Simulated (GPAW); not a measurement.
# GaBi (honeycomb monolayer): G0W0 on several meshes in GPAW

How does the mesh move the gap of GaBi (honeycomb monolayer)?

Calculated with GPAW 26.7.0; LDA and many-body steps on it, plane waves.

## Step 1: Set-up

The cell holds 2 atoms: 1 Ga and 1 Bi. Its edges and angles: a = 4.394 Å, b = 4.394 Å, c = 11.400 Å, α = 90.0°, β = 90.0°, γ = 120.0°. Vacuum lies along c.

Structure file:

```cif
data_structure
_symmetry_space_group_name_H-M 'P 1'
_symmetry_Int_Tables_number 1
_cell_length_a 4.3943
_cell_length_b 4.3943
_cell_length_c 11.4000
_cell_angle_alpha 90.000
_cell_angle_beta 90.000
_cell_angle_gamma 120.000
_cell_volume 190.64
loop_
_atom_site_label
_atom_site_type_symbol
_atom_site_fract_x
_atom_site_fract_y
_atom_site_fract_z
_atom_site_occupancy
Ga1 Ga 0.33333 0.66667 0.46685 1
Bi2 Bi 0.66667 0.33333 0.53314 1
```

The structure was relaxed with LDA. The runs that relaxed it are not among those shown. Spin-orbit coupling is left out unless a step names it.

## Step 2: Empty states on the mesh, 6×6×1 mesh, 319 bands

This step: GPAW 26.7.0; DFT, LDA, plane waves, PAW.

The sums over transitions need many empty states on a uniform mesh; this step solves for them.

File run.py:

```python
import json
import numpy as np
from gpaw.mpi import world
from gpaw import GPAW

calc = GPAW('gs.gpw').fixed_density(kpts={'size': (6, 6, 1), 'gamma': True},
    parallel={'domain': 1, 'band': 1},
    txt='nscf.txt')
calc.diagonalize_full_hamiltonian(nbands=319)
calc.write('full.gpw', mode='all')
res = {}
kpts = calc.get_ibz_k_points()
res['kpts'] = kpts
res['eigenvalues'] = [calc.get_eigenvalues(kpt=k) for k in range(len(kpts))]
res['n_electrons'] = calc.get_number_of_electrons()

if world.rank == 0:
    with open('result.json', 'w') as f:
        json.dump(res, f, default=lambda x: x.tolist())
```

Launch:

```console
$ mpirun -n 4 gpaw python run.py
```

Numbers of over 12 decimals in the logs are rounded to 6 here.

The program printed:

```text
Diagonalizing LCAO Hamiltonian
Converting LCAO to pw mode
convergence criteria:
- Maximum integral of absolute [eigenst]ate change: 4e-08 eV^2 / valence electron
maximum number of iterations: 100

SCF iterations
|iter     |     time |      energy | eigst |  dens |
|iter:   1|  |             | +0.52 |       |
|iter:   2|  |             | -0.35 |       |
|iter:   3|  |             | -1.64 |       |
[...]
|iter:   7|  |             | -6.03 |       |
|iter:   8|  |             | -7.11 |       |
|iter:   9|  |             | -8.04c|       |
SCF steps: 9
  __  _  _
 | _ |_)|_||  |
 |__||  | ||/\| - 26.7.0

Input parameters:
  mode=PW(ecut=450.000000),
  convergence={'density': 1e-06, 'bands': -3},
  gpts=array([24, 24, 56]),
  kpts=MonkhorstPack(size=(6, 6, 1), gamma=True),
  maxiter=100,
  nbands=16,
  occupations=Occupations(name='fermi-dirac', width=0.001, fixmagmom=False),
  parallel={'domain': 1, 'band': 1},
  xc=XC(name='LDA')
Matrix size: 4161x4161
# Writing to full.gpw (mode='all')
  [... matrices ...]

timing:  # [seconds]
  Total: 158.381  # ━━━━━━━━━━━━━━━━━━━━━━━━━━━━━━━━━━━━━━━━━━━━━━━━━━━━━━━━━
```

Elapsed: 2.7 min, on 4 MPI ranks of Arm Neoverse V1, shared host; peak memory 5.5 GiB; 11 min of CPU time.

Numbers from this step:

* gap: 0.2021 eV
* k of the valence top: 0, 0, 0
* k of the conduction bottom: 0, 0, 0
* least direct gap: 0.2021 eV
* k points computed: 7
* lowest point of the top converged band, above the valence top: 79.0970 eV

On this mesh the gap is 0.202 eV.

## Step 3: 6×6×1

Now the one-shot GW correction: screening in the RPA, then the self-energy of the levels asked for.

This step: G0W0 on LDA, plane waves, PAW.

File run.py:

```python
import json
import numpy as np
from gpaw.mpi import world
from gpaw.response.g0w0 import G0W0

gw = G0W0('full.gpw',
    filename='gw',
    kpts=[0],
    bands=(7, 11),
    ecut=24,
    nbands=50,
    truncation='2D',
    integrate_gamma='sphere',
    q0_correction=True,
    frequencies={'type': 'nonlinear', 'domega0': 0.15, 'omega2': 15.0},
    eta=0.1,
    nblocksmax=True)
gw.calculate()
res = {mode: {k: v for k, v in r.items() if k != 'sigma_eskwn'}
       for mode, r in gw.all_results.items()}

if world.rank == 0:
    with open('result.json', 'w') as f:
        json.dump(res, f, default=lambda x: x.tolist())
```

Launch:

```console
$ mpirun -n 4 gpaw python run.py
```

The program printed:

```text
Using integrator: PointIntegrator
NonLinearFrequencyDescriptor(from 0.000 to 44.423 eV, 134 points)
Nonperiodic BCs:  [False False  True]
Using integrator: PointIntegrator
NonLinearFrequencyDescriptor(from 0.000 to 44.423 eV, 134 points)
Nonperiodic BCs:  [False False  True]
Applying analytical 2D correction to W:
    Evaluating Gamma point contribution to W on a 17x17x1 grid
  ___  _ _ _
 |   || | | |
 | | || | | |
 |__ ||_____|
 |___|

BZ k-points: Symmetries present (total): 6

  [... matrices ...]
36 k-points: 6 x 6 x 1 Monkhorst-Pack grid + [1/12,1/12,0.000000]
7 k-points in the irreducible part of the Brillouin zone
       k-points in crystal coordinates                weights
   0:     0.00000000    0.00000000    0.00000000          1/36
   1:     0.16666667    0.00000000    0.00000000          6/36
   2:     0.33333333   -0.16666667    0.00000000          6/36
   3:     0.33333333    0.00000000    0.00000000          6/36
   4:     0.33333333    0.33333333    0.00000000          2/36
   5:     0.50000000    0.33333333    0.00000000         12/36
   6:     0.50000000    0.50000000    0.00000000          3/36

Distributing spins, k-points and bands (1 x 1 x 4) over 1 process
Number of blocks: 4

Quasi particle states:
k-points (IBZ indices): [0]
Band range: (7, 11)
  [... matrices ...]
Computational parameters:
Plane wave cut-off: 24 eV
Number of bands: 50
Coulomb cutoff: 2D
Broadening: 0.1 eV

fxc modes: GW
Kernel: RPA
Using full-frequency real axis integration
Summing all q:

Calculating screened Coulomb potential
2D Coulomb truncation
NonLinearFrequencyDescriptor(from 0.000 to 44.423 eV, 134 points)
Removing empty qpoint cache files...

Calculating chi0 body with:
    Ground state adapter containing:
    Number of spins: 1
    Number of kpoints: 36
    Number of irreducible kpoints: 7
    Number of completely occupied states: 9
    Number of partially occupied states: 9
    Occupied states memory: 4.4296875 M / cpu

    Linear response parametrization:
    q_c: [1.3877787807814457e-17, 1.3877787807814457e-17, 0.0]
    Number of frequency points: 134
    Planewave cutoff: 24.0
    Number of bands: 50
    Number of planewaves: 51
    Broadening (eta): 0.1
    comm.size: 4
    kncomm.size: 1
    blockcomm.size: 4

    Memory estimate of potentially large arrays:
        chi0_wGG: 1.329552 M / cpu
Integrating chi0 body.

Symmetries of q_c:
    Direct symmetries (Uq -> q): 6
    Indirect symmetries (TUq -> q): 6
In total 12 allowed symmetries.

  [... matrices ...]
7 groups of equivalent kpoints. 80.555556% reduction.

Integral kind: spectral function
Integrating chi0 head and wings.

Symmetries of q_c:
    Direct symmetries (Uq -> q): 6
    Indirect symmetries (TUq -> q): 6
In total 12 allowed symmetries.

  [... matrices ...]
7 groups of equivalent kpoints. 80.555556% reduction.

Integral kind: spectral function wings

Calculating chi0 body with:
    Ground state adapter containing:
    Number of spins: 1
    Number of kpoints: 36
    Number of irreducible kpoints: 7
    Number of completely occupied states: 9
    Number of partially occupied states: 9
    Occupied states memory: 4.4296875 M / cpu

[... the further q-points ...]

Results:
f:      Occupation numbers
eps:     KS-eigenvalues [eV]
vxc:     KS vxc [eV]
exx:     Exact exchange [eV]
sigma:   Self-energies [eV]
dsigma:  Self-energy derivatives
Z:       Renormalization factors
qp:      QP-energies [eV]

k-point 0 (0): (0.000, 0.000, 0.000)                GW
band       f     eps     vxc     exx   sigma  dsigma       Z      qp
                                                                   GW
   7   1.000  -1.861 -14.160 -14.918   1.480  -0.473   0.679  -1.371
   8   1.000  -1.861 -14.160 -14.918   1.480  -0.473   0.679  -1.371
   9   0.000  -1.659 -13.109 -10.001  -1.708  -0.497   0.668  -0.724
  10   0.000   0.739  -6.782  -3.567  -2.724  -0.531   0.653   1.060
```

Run time: 22 s. Hardware: 4 MPI ranks; peak memory 1.7 GiB.

Numbers from this step:

```
G0W0 gap on the points computed              : 0.6476 eV
least direct G0W0 gap on the computed points : 0.6476 eV
Z at the valence top                         : 0.6788
Z at the conduction bottom                   : 0.6681
starting gap on the mesh                     : 0.2021 eV
k of the valence top                         : 0, 0, 0
k of the conduction bottom                   : 0, 0, 0
```

The gap on the mesh goes from 0.20 eV to 0.65 eV, a correction of +0.45 eV.

## Step 4: Empty states on the mesh, 9×9×1 mesh, 60 bands

This step: DFT, LDA, plane waves, PAW.

File run.py:

```python
import json
import numpy as np
from gpaw.mpi import world
from gpaw import GPAW

calc = GPAW('gs.gpw').fixed_density(kpts={'size': (9, 9, 1), 'gamma': True},
    nbands=70,
    convergence={'bands': 60},
    txt='nscf.txt')
calc.write('full.gpw', mode='all')
res = {}
kpts = calc.get_ibz_k_points()
res['kpts'] = kpts
res['eigenvalues'] = [calc.get_eigenvalues(kpt=k) for k in range(len(kpts))]
res['n_electrons'] = calc.get_number_of_electrons()

if world.rank == 0:
    with open('result.json', 'w') as f:
        json.dump(res, f, default=lambda x: x.tolist())
```

Launch:

```console
$ mpirun -n 4 gpaw python run.py
```

The program printed:

```text
Diagonalizing LCAO Hamiltonian
Converting LCAO to pw mode
convergence criteria:
- Maximum integral of absolute [eigenst]ate change: 4e-08 eV^2 / valence electron
maximum number of iterations: 100

SCF iterations
|iter     |     time |      energy | eigst |  dens |
|iter:   1|  |             | +3.82 |       |
|iter:   2|  |             | +2.36 |       |
|iter:   3|  |             | +1.15 |       |
[...]
|iter:  10|  |             | -6.48 |       |
|iter:  11|  |             | -6.90 |       |
|iter:  12|  |             | -7.51c|       |
SCF steps: 12
  __  _  _
 | _ |_)|_||  |
 |__||  | ||/\| - 26.7.0

Input parameters:
  mode=PW(ecut=450.000000),
  convergence={'bands': 60},
  gpts=array([24, 24, 56]),
  kpts=MonkhorstPack(size=(9, 9, 1), gamma=True),
  maxiter=100,
  nbands=70,
  occupations=Occupations(name='fermi-dirac', width=0.001, fixmagmom=False),
  parallel={},
  xc=XC(name='LDA')
# Writing to full.gpw (mode='all')
  [... matrices ...]

timing:  # [seconds]
  Total: 0.047  # ━━━━━━━━━━━━━━━━━━━━━━━━━━━━━━━━━━━━━━━━━━━━━━━━━━━━━━━━━━━
```

The job ended after 20 s (4 MPI ranks; peak memory 0.88 GiB; 81 s of CPU time).

Numbers from this step:

```yaml
gap: 0.2021 eV
k_of_the_valence_top: 0, 0, 0
k_of_the_conduction_bottom: 0, 0, 0
least_direct_gap: 0.2021 eV
k_points_computed: 12
lowest_point_of_the_top_converged_band_above_the_valence_top: 23.31 eV
```

On this mesh the gap is 0.202 eV.

## Step 5: 9×9×1

This step: G0W0 on LDA, plane waves, PAW.

File run.py:

```python
import json
import numpy as np
from gpaw.mpi import world
from gpaw.response.g0w0 import G0W0

gw = G0W0('full.gpw',
    filename='gw',
    kpts=[0],
    bands=(7, 11),
    ecut=24,
    nbands=50,
    truncation='2D',
    integrate_gamma='sphere',
    q0_correction=True,
    frequencies={'type': 'nonlinear', 'domega0': 0.15, 'omega2': 15.0},
    eta=0.1,
    nblocksmax=True)
gw.calculate()
res = {mode: {k: v for k, v in r.items() if k != 'sigma_eskwn'}
       for mode, r in gw.all_results.items()}

if world.rank == 0:
    with open('result.json', 'w') as f:
        json.dump(res, f, default=lambda x: x.tolist())
```

Launch:

```console
$ mpirun -n 4 gpaw python run.py
```

The program printed:

```text
Using integrator: PointIntegrator
NonLinearFrequencyDescriptor(from 0.000 to 44.423 eV, 134 points)
Nonperiodic BCs:  [False False  True]
Using integrator: PointIntegrator
NonLinearFrequencyDescriptor(from 0.000 to 44.423 eV, 134 points)
Nonperiodic BCs:  [False False  True]
Applying analytical 2D correction to W:
    Evaluating Gamma point contribution to W on a 11x11x1 grid
  ___  _ _ _
 |   || | | |
 | | || | | |
 |__ ||_____|
 |___|

BZ k-points: Symmetries present (total): 6

  [... matrices ...]
81 k-points: 9 x 9 x 1 Monkhorst-Pack grid
12 k-points in the irreducible part of the Brillouin zone
       k-points in crystal coordinates                weights
   0:     0.00000000    0.00000000    0.00000000          1/81
   1:     0.11111111    0.00000000    0.00000000          6/81
   2:     0.22222222   -0.11111111    0.00000000          6/81
[...]
9:     0.44444444    0.00000000    0.00000000          6/81
          ...
  11:     0.44444444    0.44444444    0.00000000          6/81

Distributing spins, k-points and bands (1 x 1 x 4) over 1 process
Number of blocks: 4

Quasi particle states:
k-points (IBZ indices): [0]
Band range: (7, 11)
  [... matrices ...]
Computational parameters:
Plane wave cut-off: 24 eV
Number of bands: 50
Coulomb cutoff: 2D
Broadening: 0.1 eV

fxc modes: GW
Kernel: RPA
Using full-frequency real axis integration
Summing all q:

Calculating screened Coulomb potential
2D Coulomb truncation
NonLinearFrequencyDescriptor(from 0.000 to 44.423 eV, 134 points)
Removing empty qpoint cache files...

Calculating chi0 body with:
    Ground state adapter containing:
    Number of spins: 1
    Number of kpoints: 81
    Number of irreducible kpoints: 12
    Number of completely occupied states: 9
    Number of partially occupied states: 9
    Occupied states memory: 4.4296875 M / cpu

    Linear response parametrization:
    q_c: [0.0, 0.0, 0.0]
    Number of frequency points: 134
    Planewave cutoff: 24.0
    Number of bands: 50
    Number of planewaves: 51
    Broadening (eta): 0.1
    comm.size: 4
    kncomm.size: 1
    blockcomm.size: 4

    Memory estimate of potentially large arrays:
        chi0_wGG: 1.329552 M / cpu
Integrating chi0 body.

Symmetries of q_c:
    Direct symmetries (Uq -> q): 6
    Indirect symmetries (TUq -> q): 6
In total 12 allowed symmetries.

  [... matrices ...]
12 groups of equivalent kpoints. 85.185185% reduction.

Integral kind: spectral function
Integrating chi0 head and wings.

Symmetries of q_c:
    Direct symmetries (Uq -> q): 6
    Indirect symmetries (TUq -> q): 6
In total 12 allowed symmetries.

  [... matrices ...]
12 groups of equivalent kpoints. 85.185185% reduction.

Integral kind: spectral function wings

Calculating chi0 body with:
    Ground state adapter containing:
    Number of spins: 1
    Number of kpoints: 81
    Number of irreducible kpoints: 12
    Number of completely occupied states: 9
    Number of partially occupied states: 9
    Occupied states memory: 4.4296875 M / cpu

[... the further q-points ...]

Results:
f:      Occupation numbers
eps:     KS-eigenvalues [eV]
vxc:     KS vxc [eV]
exx:     Exact exchange [eV]
sigma:   Self-energies [eV]
dsigma:  Self-energy derivatives
Z:       Renormalization factors
qp:      QP-energies [eV]

k-point 0 (0): (0.000, 0.000, 0.000)                GW
band       f     eps     vxc     exx   sigma  dsigma       Z      qp
                                                                   GW
   7   1.000  -1.861 -14.160 -14.749   1.339  -0.518   0.659  -1.367
   8   1.000  -1.861 -14.160 -14.749   1.339  -0.518   0.659  -1.367
   9   0.000  -1.659 -13.109 -10.282  -1.457  -0.520   0.658  -0.757
  10   0.000   0.739  -6.782  -3.574  -2.685  -0.571   0.637   1.073
```

Wall time 58 s (4 MPI ranks); peak memory 1.6 GiB; 3.9 min of CPU time.

This step gave:

```yaml
g0w0_gap_on_the_points_computed: 0.6099 eV
least_direct_g0w0_gap_on_the_computed_points: 0.6099 eV
z_at_the_valence_top: 0.6586
z_at_the_conduction_bottom: 0.6577
starting_gap_on_the_mesh: 0.2021 eV
k_of_the_valence_top: 0, 0, 0
k_of_the_conduction_bottom: 0, 0, 0
```

Against G0W0 in GPAW (6×6×1 mesh, 50 bands, screening to 24 eV, full frequency, Hilbert transform), the gap moves by −0.038 eV.

## Step 6: Side by side

Times are wall times on 4 MPI ranks of Arm Neoverse V1, shared host, good to a factor of about two.

```tsv
run	mesh	bands	screening cutoff (eV)	DFT gap (eV)	gap on the mesh (eV)	direct (eV)	time
6×6×1	6×6×1	50	24	0.202	0.648	0.648	22 s
9×9×1	9×9×1	50	24	0.202	0.610	0.610	58 s
```

## Step 7: What came out

```yaml
6x6x1: 0.648 eV
9x9x1: 0.610 eV
known_limits: not at the basis limit; model gap, bands may invert with spin-orbit coupling; no spin-orbit coupling
```

9×9×1: −0.038 eV against 6×6×1. Bands and cutoff are finite, so the gap is not at the basis limit. The miss can reach some tenths of an eV and take either sign; the mesh is an error of its own. These stock PAW sets were not made for GW; the filled d or f shell of Ga lies in the frozen core, which bears on start and correction. In the G0W0 runs levels were corrected at 1 k point alone, so a gap called «on the mesh» is the least over those, and an edge elsewhere would be missed. Mesh or cutoff lie under what a gap needs, so these runs test behaviour and cost; their gaps are not to be quoted. Where an edge is built on 6p states of lead, bismuth or thallium, scalar-relativistic gaps usually stand too wide, by a few tenths to over one eV. With atoms this heavy and so narrow a gap, spin-orbit coupling can invert the bands. These scalar-relativistic gaps are then model values, not to be set against experiment, and a spin-orbit change taken from DFT can't simply be added.

[Paths, hosts, dates, memory and timing lines, banners, echoed tables and standing remarks are left out of the program output.]

[Logs are printed without paths, hosts, clocks, repeated set-up lines and the standing remarks that a program may print on its own settings, such as how far it seeks lower states.]

[Runs of the session that timed out or met a known fault of the program may be left out.]

[Hosts, paths, dates, database ids (printed as entryN), source tags and the programs' standing remarks are cut or masked in the printed files.]
